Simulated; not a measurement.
# Calculated records

```
! title: Al3AgP, from a guessed structure to a relaxed one
! method: DFT, PBEsol, plane-wave PAW, files of the set soft_1, scalar-relativistic, no spin, cell and ions relaxed at zero pressure; PAW set soft_1 (and 1 further level or step)
! program: unnamed code
! settings of one run: cutoff 420 eV, 6×6×6 k-mesh, Fermi-Dirac occupations, smearing width 0.05 eV, PAW set soft 1
! cost: 2 runs, 7.8 s in all on 4 threads of Arm Neoverse V1, shared host (the runs of this entry)
! notes: Bands cross the Fermi level, so it is a metal or semimetal at this level. The electron count is odd, which forces that without spin polarisation or a larger cell. The runs have no spin, and magnetism wasn’t tested.
! space group, relaxed: Pm-3m
! conventional cell: a = 4.658, b = 4.658, c = 4.658 Å; α = 90.0°, β = 90.0°, γ = 90.0°
! volume per atom: 20.22 Å³ (guess 17.20)
CELL_PARAMETERS angstrom
4.65825 0.00000 0.00000
0.00000 4.65825 0.00000
0.00000 0.00000 4.65825
ATOMIC_POSITIONS crystal
Ag 0.00000 0.00000 0.00000
P 0.50000 0.50000 0.50000
Al 0.50000 0.00000 0.50000
Al 0.50000 0.50000 0.00000
Al 0.00000 0.50000 0.50000
```

[Logs are printed without paths, hosts, clocks, repeated set-up lines and the standing remarks that a program may print on its own settings, such as how far it seeks lower states.]

[Hosts, paths, dates, database ids (printed as entryN), source tags and the programs' standing remarks are cut or masked in the printed files.]
